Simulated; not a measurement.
## Simulated STM of Hf(0001)-c(4x2)-S, hcp site

Aim: Tersoff-Hamann images and vacuum spectra of Hf(0001)-c(4x2)-S, hcp site.

Main program and level: unnamed code; plane-wave DFT, PBEsol, built-in PAW, in the first sound run; inputs show where later runs differ.

### 1. The structure

The cell holds 17 atoms: 16 Hf and 1 S. Cell: a = 6.400 Å, b = 5.543 Å, c = 26.771 Å, α = 90.0°, β = 90.0°, γ = 90.0°. Vacuum lies along c.

### 2. Relaxation

The structure is relaxed first, because levels and dipoles at a surface follow the positions of the outer atoms.

The input, input.yaml:

```yaml
crystal:
  lattice:
    - [6.4, 0.0, 0.0]
    - [0.0, 5.5425625842, 0.0]
    - [0.0, 0.0, 26.7708153469]
  atoms:
    - { symbol: Hf, position: [0.0, 0.33333333, 0.317509941] }
    - { symbol: Hf, position: [0.25, 0.83333333, 0.317509941] }
    - { symbol: Hf, position: [0.5, 0.33333333, 0.317509941] }
    - { symbol: Hf, position: [0.75, 0.83333333, 0.317509941] }
    - { symbol: Hf, position: [0.0, 0.0, 0.412060666] }
    - { symbol: Hf, position: [0.25, 0.5, 0.412060666] }
    - { symbol: Hf, position: [0.5, 0.0, 0.412060666] }
    - { symbol: Hf, position: [0.75, 0.5, 0.412060666] }
    - { symbol: Hf, position: [0.0, 0.33333333, 0.506611391] }
    - { symbol: Hf, position: [0.25, 0.83333333, 0.506611391] }
    - { symbol: Hf, position: [0.5, 0.33333333, 0.506611391] }
    - { symbol: Hf, position: [0.75, 0.83333333, 0.506611391] }
    - { symbol: Hf, position: [0.0, 0.0, 0.601162116] }
    - { symbol: Hf, position: [0.25, 0.5, 0.601162116] }
    - { symbol: Hf, position: [0.5, 0.0, 0.601162116] }
    - { symbol: Hf, position: [0.75, 0.5, 0.601162116] }
    - { symbol: S, position: [0.5, 0.3333333333, 0.682490059] }
kpoints:
  mp_grid: { grid: [5, 5, 1] }
hamiltonian:
  xc: pbesol
scf:
  occupations: { method: fermi_dirac, width: 0.1 }
  convergence: { dr2_threshold: 1.0e-08 }
efield:
  axis: 3
  dipole_correction: true
  ramp_position: 0.97
  ramp_width: 0.06
relax:
  f_tol: 0.015
  max_steps: 90
  constraints: [{ sites: [0, 1, 2, 3, 4, 5, 6, 7] }]
output:
  write_potential: true
  write_density: true
  volumetric_format: npy
```

The run is started by

```
$ dft run input.yaml --threads 4 --pin off --max-ram 6144MiB --backend cpu --events-out ev --progress --plain --runs-dir out
```

Numbers of over 12 decimals in the logs are rounded to 6 here.

Output:

```text
Engine: dft, x86_64-unknown-linux-gnu
Pseudopotentials: kind: paw
Pseudopotential: Hf, paw, valence charge 26, recommended cutoff 420 eV (normal), Hf.paw
Pseudopotential: S, paw, valence charge 6, recommended cutoff 420 eV (normal), S.paw
Functional definition: PBEsol
  exchange = pbesol_x
  correlation = pbesol_c
Crystal: 17 atoms, lattice volume = 949.625 Å³
Basis set: ecut = 420 eV, 18575 PW (Γ), exchange–correlation on 90×80×360 points (8 copies of the dense FFT grid, shifted against one another)
Bands: 254, of which v1, the nominal top of the filled ones, is band 211 counted from 1 (210 counted from 0)
Symmetry: 2 space group operations
Space group: Pm (ITA 6), of the structure as read, at distance tolerance 9.8e-5 Å
k-points: 9 of 25 (time reversal used)
Non-local potential: Hf, projectors of the file, l = 0: 3, l = 1: 2, l = 2: 2, l = 3: 3
Non-local potential: S, projectors of the file, l = 0: 2, l = 1: 2, l = 2: 2
PAW form: soft (Blöchl's): semilocal exchange-correlation on the pseudo side does not see the compensation charge
PAW frozen core: Hf, regenerated for the run's functional, and the local potential with it (the file was generated under x = pbe(κ = 0.804, μ = 0.219515), c = pbe(β = 0.066725))
PAW frozen core: S, regenerated for the run's functional, and the local potential with it (the file was generated under x = pbe(κ = 0.804, μ = 0.219515), c = pbe(β = 0.066725))
PAW one-centre angular grid: Hf, 590 points (default); XC on 64 Gauss nodes
PAW one-centre angular grid: S, 110 points (default); XC on 64 Gauss nodes
Initial density: superposition of atomic densities (neutral atoms: chi_scale 0, normalization atom), corrected by the library's trained network
Initial wavefunctions: pseudopotential atomic-orbital guess
Functional: x = pbesol(κ = 0.804, μ = 0.123457), c = pbesol(β = 0.046)
SCF iter   1: F=—  HF=-250447.585027 eV  |F-HF|=—  |Δ(HF+E_count)|=         —  Δρ=8.40e-3  dr2=1.56e1  ethr=1.77e-3  p=-0.186 e·Å  D=-3.54e-2 V/Å  ΔV_dip=0.95 eV  dr2_dipole=6.06e-1  V_vac-E_F(+/−)=5.54/4.59 eV  ⟨swp⟩=6.1  Hψ=7453  notcnv=0  defer=22
efield: sawtooth ramp at fractional position 0.9700 (set: `efield.ramp_position`, or a place that a band, a saddle search or an elastic batch's reference lends), width 0.0600; the density the first Hamiltonian is built on has a dipole p = -0.186 e·Å; the dipole correction subtracts the counter field D = -3.54e-2 V/Å, which shifts the + side's vacuum level by +0.95 eV against the − side's; the planar-averaged density in the ramp window peaks in size at 5.1e-5 e/Å³
preconditioner: auto → LDOS  [metal: Δε(μ)=0.004 eV  Ē_g=16.804 eV  σ=0.100 eV  W_gap=0.01  n_scr=216 (ndim 8)  ℏωp=23.8 eV  f_vac=0.553  D(μ)=22.61/eV (n_scr^D=138)  β→1.0]
SCF iter   2: F=—  HF=-250447.128005 eV  |F-HF|=—  |Δ(HF+E_count)|=   4.57e-1  Δρ=3.09e-3  dr2=6.19e-1  ethr=1.77e-3  p=-0.134 e·Å  D=-2.55e-2 V/Å  ΔV_dip=0.68 eV  dr2_dipole=1.68e-2  V_vac-E_F(+/−)=5.09/4.41 eV  ⟨swp⟩=2.3  Hψ=2847  notcnv=0  defer=58
SCF iter   3: F=—  HF=-250447.092438 eV  |F-HF|=—  |Δ(HF+E_count)|=   3.56e-2  Δρ=1.50e-3  dr2=9.24e-2  ethr=1.47e-4  p=-0.146 e·Å  D=-2.78e-2 V/Å  ΔV_dip=0.74 eV  dr2_dipole=1.03e-3  V_vac-E_F(+/−)=5.19/4.45 eV  ⟨swp⟩=2.0  Hψ=4312  notcnv=0  defer=58
SCF iter   4: F=—  HF=-250447.082444 eV  |F-HF|=—  |Δ(HF+E_count)|=   9.99e-3  Δρ=3.47e-4  dr2=6.13e-3  ethr=2.19e-5  p=-0.140 e·Å  D=-2.67e-2 V/Å  ΔV_dip=0.71 eV  dr2_dipole=2.93e-5  V_vac-E_F(+/−)=5.15/4.44 eV  ⟨swp⟩=2.0  Hψ=4298  notcnv=0  defer=58
SCF iter   5: F=—  HF=-250447.082086 eV  |F-HF|=—  |Δ(HF+E_count)|=   3.58e-4  Δρ=1.70e-4  dr2=9.99e-4  ethr=1.45e-6  p=-0.139 e·Å  D=-2.65e-2 V/Å  ΔV_dip=0.71 eV  dr2_dipole=5.96e-5  V_vac-E_F(+/−)=5.14/4.43 eV  ⟨swp⟩=2.4  Hψ=4109  notcnv=0  defer=58
SCF iter   6: F=—  HF=-250447.081991 eV  |F-HF|=—  |Δ(HF+E_count)|=   9.53e-5  Δρ=6.88e-5  dr2=1.76e-4  ethr=2.37e-7  p=-0.139 e·Å  D=-2.64e-2 V/Å  ΔV_dip=0.71 eV  dr2_dipole=1.72e-5  V_vac-E_F(+/−)=5.14/4.43 eV  ⟨swp⟩=2.1  Hψ=3091  notcnv=0  defer=58
SCF iter   7: F=—  HF=-250447.082004 eV  |F-HF|=—  |Δ(HF+E_count)|=   1.31e-5  Δρ=2.28e-5  dr2=1.33e-5  ethr=4.16e-8  p=-0.138 e·Å  D=-2.64e-2 V/Å  ΔV_dip=0.71 eV  dr2_dipole=3.62e-7  V_vac-E_F(+/−)=5.13/4.43 eV  ⟨swp⟩=2.0  Hψ=2850  notcnv=0  defer=58
SCF iter   8: F=—  HF=-250447.081616 eV  |F-HF|=—  |Δ(HF+E_count)|=   3.88e-4  Δρ=1.06e-5  dr2=2.02e-6  ethr=3.16e-9  p=-0.138 e·Å  D=-2.63e-2 V/Å  ΔV_dip=0.71 eV  dr2_dipole=2.65e-8  V_vac-E_F(+/−)=5.13/4.43 eV  ⟨swp⟩=2.2  Hψ=4162  notcnv=0  defer=58
SCF iter   9: F=—  HF=-250447.081617 eV  |F-HF|=—  |Δ(HF+E_count)|=   8.52e-7  Δρ=3.81e-6  dr2=3.14e-7  ethr=4.78e-10  p=-0.138 e·Å  D=-2.63e-2 V/Å  ΔV_dip=0.70 eV  dr2_dipole=1.36e-8  V_vac-E_F(+/−)=5.13/4.43 eV  ⟨swp⟩=2.2  Hψ=4263  notcnv=0  defer=58
SCF iter  10: F=—  HF=-250447.081617 eV  |F-HF|=—  |Δ(HF+E_count)|=   1.74e-7  Δρ=1.85e-6  dr2=1.01e-7  ethr=7.44e-11  p=-0.138 e·Å  D=-2.63e-2 V/Å  ΔV_dip=0.70 eV  dr2_dipole=1.14e-8  V_vac-E_F(+/−)=5.13/4.42 eV  ⟨swp⟩=2.1  Hψ=4159  notcnv=0  defer=58
SCF iter  11: F=—  HF=-250447.081617 eV  |F-HF|=—  |Δ(HF+E_count)|=   2.19e-8  Δρ=7.24e-7  dr2=1.54e-8  ethr=2.39e-11  p=-0.138 e·Å  D=-2.63e-2 V/Å  ΔV_dip=0.70 eV  dr2_dipole=2.14e-9  V_vac-E_F(+/−)=5.13/4.42 eV  ⟨swp⟩=2.0  Hψ=3922  notcnv=0  defer=58
SCF iter  12: F=-250447.081617 eV  HF=-250447.081617 eV  |F-HF|=3.23e-9  |Δ(HF+E_count)|=   1.27e-8  Δρ=2.36e-7  dr2=9.20e-10  ethr=2.37e-12  p=-0.138 e·Å  D=-2.63e-2 V/Å  ΔV_dip=0.70 eV  dr2_dipole=3.96e-11  V_vac-E_F(+/−)=5.13/4.42 eV  ⟨swp⟩=10.4  Hψ=19473  notcnv=0
SCF 1 converged in 12 iterations: F = -250447.081617 eV  dr2 = 9.20e-10
  greatest PAW one-centre occupation: 0.998 electrons in one spin orbital (limit 2), on the Hf atom at site 2 (counted from 0), in its partial waves of l = 3
relax step   1: F+E_penalty+E_count = -250447.08161697 eV  Δ(F+E_penalty+E_count) = +0.000e0 eV  max|allowed force component| = 3.231e0 eV/Å  Δτ_max = 0.0000 Å  (12 SCF iters, accepted)
Initial density: handed on by an earlier stage of this run
Initial wavefunctions: those handed on with the density
iter 1 solved again at ethr=2.78e-4 eV; its pass at ethr=3.10e-3 eV (dr2=1.17e0 eV) is discarded
SCF iter   1: F=—  HF=-250447.935695 eV  |F-HF|=—  |Δ(HF+E_count)|=         —  Δρ=3.60e-3  dr2=1.37e0  ethr=2.78e-4  p=-0.138 e·Å  D=-2.63e-2 V/Å  ΔV_dip=0.70 eV  dr2_dipole=1.96e-1  V_vac-E_F(+/−)=5.13/4.43 eV  ⟨swp⟩=1.0  Hψ=6406  notcnv=0  defer=70
[...]
relax step   4: F+E_penalty+E_count = -250448.20435505 eV  Δ(F+E_penalty+E_count) = -5.053e-2 eV  max|allowed force component| = 2.072e-1 eV/Å  Δτ_max = 0.1941 Å  (11 SCF iters, accepted)
[...]
relax step   5: F+E_penalty+E_count = -250448.22340716 eV  Δ(F+E_penalty+E_count) = -1.905e-2 eV  max|allowed force component| = 8.415e-2 eV/Å  Δτ_max = 0.0766 Å  (10 SCF iters, accepted)
[...]
relax step   6: F+E_penalty+E_count = -250448.22636839 eV  Δ(F+E_penalty+E_count) = -2.961e-3 eV  max|allowed force component| = 4.446e-2 eV/Å  Δτ_max = 0.0190 Å  (8 SCF iters, accepted)
SCF iter   1: F=—  HF=-250448.227478 eV  |F-HF|=—  |Δ(HF+E_count)|=         —  Δρ=2.23e-4  dr2=1.25e-3  ethr=4.16e-6  p=-0.026 e·Å  D=-4.92e-3 V/Å  ΔV_dip=0.13 eV  dr2_dipole=3.23e-5  V_vac-E_F(+/−)=4.58/4.44 eV  ⟨swp⟩=2.0  Hψ=4149  notcnv=0  defer=74
efield: sawtooth ramp at fractional position 0.9700 (set: `efield.ramp_position`, or a place that a band, a saddle search or an elastic batch's reference lends), width 0.0600; the density the first Hamiltonian is built on has a dipole p = -0.026 e·Å; the dipole correction subtracts the counter field D = -4.92e-3 V/Å, which shifts the + side's vacuum level by +0.13 eV against the − side's; the planar-averaged density in the ramp window peaks in size at 4.5e-7 e/Å³
preconditioner: auto → LDOS  [metal: Δε(μ)=0.019 eV  Ē_g=16.793 eV  σ=0.100 eV  W_gap=0.05  n_scr=216 (ndim 8)  ℏωp=23.8 eV  f_vac=0.566  D(μ)=22.24/eV (n_scr^D=138)  β→1.0]
SCF iter   2: F=—  HF=-250448.227343 eV  |F-HF|=—  |Δ(HF+E_count)|=   1.36e-4  Δρ=1.13e-4  dr2=2.08e-4  ethr=2.97e-7  p=-0.026 e·Å  D=-5.03e-3 V/Å  ΔV_dip=0.13 eV  dr2_dipole=9.95e-7  V_vac-E_F(+/−)=4.58/4.44 eV  ⟨swp⟩=2.0  Hψ=4211  notcnv=0  defer=74
SCF iter   3: F=—  HF=-250448.227306 eV  |F-HF|=—  |Δ(HF+E_count)|=   3.69e-5  Δρ=3.58e-5  dr2=2.16e-5  ethr=4.93e-8  p=-0.026 e·Å  D=-4.96e-3 V/Å  ΔV_dip=0.13 eV  dr2_dipole=9.19e-8  V_vac-E_F(+/−)=4.58/4.44 eV  ⟨swp⟩=3.0  Hψ=4362  notcnv=0  defer=74
SCF iter   4: F=—  HF=-250448.226890 eV  |F-HF|=—  |Δ(HF+E_count)|=   4.15e-4  Δρ=9.58e-6  dr2=1.65e-6  ethr=5.13e-9  p=-0.026 e·Å  D=-4.97e-3 V/Å  ΔV_dip=0.13 eV  dr2_dipole=2.00e-8  V_vac-E_F(+/−)=4.58/4.44 eV  ⟨swp⟩=2.8  Hψ=4132  notcnv=0  defer=74
SCF iter   5: F=—  HF=-250448.226891 eV  |F-HF|=—  |Δ(HF+E_count)|=   3.81e-7  Δρ=4.05e-6  dr2=2.91e-7  ethr=3.91e-10  p=-0.026 e·Å  D=-4.97e-3 V/Å  ΔV_dip=0.13 eV  dr2_dipole=2.73e-9  V_vac-E_F(+/−)=4.58/4.44 eV  ⟨swp⟩=3.0  Hψ=4364  notcnv=0  defer=74
SCF iter   6: F=—  HF=-250448.226891 eV  |F-HF|=—  |Δ(HF+E_count)|=   4.47e-8  Δρ=1.48e-6  dr2=3.03e-8  ethr=6.90e-11  p=-0.026 e·Å  D=-4.96e-3 V/Å  ΔV_dip=0.13 eV  dr2_dipole=7.49e-10  V_vac-E_F(+/−)=4.58/4.44 eV  ⟨swp⟩=2.1  Hψ=4122  notcnv=0  defer=74
SCF iter   7: F=-250448.226891 eV  HF=-250448.226891 eV  |F-HF|=1.05e-8  |Δ(HF+E_count)|=   5.41e-8  Δρ=6.08e-7  dr2=5.93e-9  ethr=2.37e-12  p=-0.026 e·Å  D=-4.96e-3 V/Å  ΔV_dip=0.13 eV  dr2_dipole=1.31e-10  V_vac-E_F(+/−)=4.58/4.44 eV  ⟨swp⟩=11.0  Hψ=20331  notcnv=0
SCF 7 converged in 7 iterations: F = -250448.226891 eV  dr2 = 5.93e-9
relax step   7: F+E_penalty+E_count = -250448.22689078 eV  Δ(F+E_penalty+E_count) = -5.224e-4 eV  max|allowed force component| = 1.274e-2 eV/Å  Δτ_max = 0.0080 Å  (7 SCF iters, accepted)
NSCF: frozen V_eff on 9 k-points
the band table was solved once a step of the walk had ended and its energy, with any forces and stress, was formed, with the checks that follow a solve (8539 applications of the Hamiltonian). They found nothing against the state; the energy, forces and stress were not computed again (output.eigenvalues in the input reference)
SCF converged after 7 iterations
Free energy (F): -250448.226891 eV
Harris-Foulkes:  -250448.226891 eV  (|F-HF|=1.05e-8)
Internal energy: -250447.501002 eV  (E = F + TS)
E sigma→0 (E₀):  -250447.863946 eV
Entropy (-TS):   -0.725889 eV (-42.699 meV/atom)
Fermi energy:    4.947468 eV
Dipole field:    D = -0.004956 V/Å  (p = -0.026008 e·Å, saw-weighted, corrected)
Work function:   Φ+ = 4.5775 eV   Φ− = 4.4448 eV
Levels:          The Fermi level and band energies are counted from a zero that moves with the ramp; work functions are not
--- Per-component energies (eV) ---
  E_band       = -5651.563759
  E_kinetic    = 6888.424768
  E_local      = -883336.037391  (includes V_loc(G=0)·N_el)
  E_nonlocal   = -19791.638014
  E_hartree    = 436108.906335
  E_xc         = -4850.225874
  E_vxc        = -4329.370991  (∫ρ·V_xc dr)
  E_paw        = -109499.310173  (= ΣΔE_a)
  E_vpaw       = 22701.435907  (= ΣTr[D̂ρ^β])
  E_aug_tail   = -0.000020  (compensation charges beyond the density's cutoff)
  E_efield     = 0.000064  (sawtooth field / dipole correction)
  E_vefield    = -2.164489  (∫n·V_field dr)
  E_ewald      = 324012.299888
  E_core_change = 20.079415  (= ΣΔE_core)
  E_smearing   = -0.725889  (= −TS)
  E_closure    = 0.000000  (closes the sum)
  Σ components = -250448.226891   (vs F -250448.226891, Δ=0.00e0)
--- Forces (eV/Å), atoms counted from 1 ---
  atom   1  Hf     0.00000000     0.01147026     0.87613472
  atom   2  Hf     0.00368935    -0.00004335     0.85582225
  atom   3  Hf     0.00000000    -0.04398579     0.90655505
  atom   4  Hf    -0.00368935    -0.00004335     0.85582225
  atom   5  Hf    -0.00000000     0.05919234    -0.99537375
  atom   6  Hf    -0.04573212    -0.03188451    -0.80966159
  atom   7  Hf    -0.00000000     0.03918196    -0.88152708
  atom   8  Hf     0.04573212    -0.03188451    -0.80966159
  atom   9  Hf     0.00000000    -0.00479621     0.00892963
  atom  10  Hf    -0.00948261    -0.00240623     0.00266500
  atom  11  Hf     0.00000000     0.00604122    -0.00207586
  atom  12  Hf     0.00948261    -0.00240623     0.00266500
  atom  13  Hf     0.00000000    -0.00360480     0.00374906
  atom  14  Hf    -0.00103083     0.00306016     0.00536183
  atom  15  Hf     0.00000000    -0.00844627    -0.01273768
  atom  16  Hf     0.00103083     0.00306016     0.00536183
  atom  17  S     -0.00000000     0.00750715    -0.01202364
  max |Σ_I F_I| component: 1.20e-5 eV/Å
--- Band table (eV; the first three rows and the last of 9) ---
  k-point 0: bands = [... 207 lower, 4.7285, 4.8609, 4.9278, 5.1428, 5.1574, 5.1836, 5.2385, 5.2756, ... 39 higher]
  k-point 1: bands = [... 207 lower, 4.9548, 4.9573, 5.1116, 5.1119, 5.1799, 5.3079, 5.3314, 5.4307, ... 39 higher]
  k-point 2: bands = [... 207 lower, 4.6474, 4.8253, 4.9988, 5.1045, 5.1749, 5.2000, 5.2759, 5.5292, ... 39 higher]
  k-point 8: bands = [... 207 lower, 4.3250, 4.3924, 4.5374, 4.7111, 4.7547, 4.7871, 4.8697, 5.1388, ... 39 higher]
--- Relaxed structure (7 steps of the walk, 7 accepted, 0 SCFs on fresh bases) ---
  F+E_penalty+E_count = -250448.22689078 eV   max|allowed force component| = 1.274e-2 eV/Å
  atoms:
    - { symbol: Hf, position: [0.0, 0.33333333, 0.317510] }
    - { symbol: Hf, position: [0.25, 0.83333333, 0.317510] }
    - { symbol: Hf, position: [0.5, 0.33333333, 0.317510] }
    - { symbol: Hf, position: [0.750000, 0.83333333, 0.317510] }
    - { symbol: Hf, position: [0.0, 0.0, 0.412061] }
    - { symbol: Hf, position: [0.25, 0.5, 0.412061] }
    - { symbol: Hf, position: [0.5, 0.0, 0.412061] }
    - { symbol: Hf, position: [0.750000, 0.5, 0.412061] }
    - { symbol: Hf, position: [9.703134306835622e-19, 0.334001, 0.508701] }
    - { symbol: Hf, position: [0.251378, 0.831233, 0.506473] }
    - { symbol: Hf, position: [0.5, 0.335424, 0.508583] }
    - { symbol: Hf, position: [0.748622, 0.831233, 0.506473] }
    - { symbol: Hf, position: [-4.002091775960713e-18, -0.010961, 0.592544] }
    - { symbol: Hf, position: [0.253293, 0.511503, 0.598727] }
    - { symbol: Hf, position: [0.5, 0.00238674, 0.596559] }
    - { symbol: Hf, position: [0.746707, 0.511503, 0.598727] }
    - { symbol: S, position: [0.5, 0.323697, 0.662132] }
```

Wall time 9.2 min (4 threads of Intel Xeon Platinum 8488C (Sapphire Rapids), shared host); peak memory 4.9 GiB.

Relaxation path:

```
step  energy less that of the first step (eV)  largest force component (eV/Å)
   1                                   0.0000                          3.2308
   2                                  -0.7699                          2.0352
   3                                  -1.0722                          0.2554
   4                                  -1.1227                          0.2072
   5                                  -1.1418                          0.0842
   6                                  -1.1448                          0.0445
   7                                  -1.1453                          0.0127
```

The run keeps the 2 symmetry operations that it works with, so distortions that break them were not tested.

The atoms that moved most (Å):

```csv
atom,dx,dy,dz,length
S17,0.000,-0.053,-0.545,0.548
Hf13,0.000,-0.061,-0.231,0.239
Hf15,0.000,0.013,-0.123,0.124
Hf14,0.021,0.064,-0.065,0.094
Hf16,-0.021,0.064,-0.065,0.094
Hf9,0.000,0.004,0.056,0.056
Hf11,0.000,0.012,0.053,0.054
Hf12,-0.009,-0.012,-0.004,0.015
```

Numbers from this step:

```yaml
energy_at_zero_smearing: -250447.8639 eV
work_function_upper_face: 4.577 eV
work_function_lower_face: 4.445 eV
dipole_along_the_normal: -0.02601 e·Å
step_between_the_vacuum_levels: 0.1327 eV
```

The relaxation took 7 steps and lowered the energy by 1.1 eV; the largest force on the free atoms ends at 0.013 eV/Å.

The work function of the upper face is 4.58 eV.

(Part 1 of 3 ends here.)

[Logs are printed without paths, hosts, clocks, repeated set-up lines and the standing remarks that a program may print on its own settings, such as how far it seeks lower states.]

[Hosts, paths, dates, database ids (printed as entryN), source tags and the programs' standing remarks are cut or masked in the printed files.]
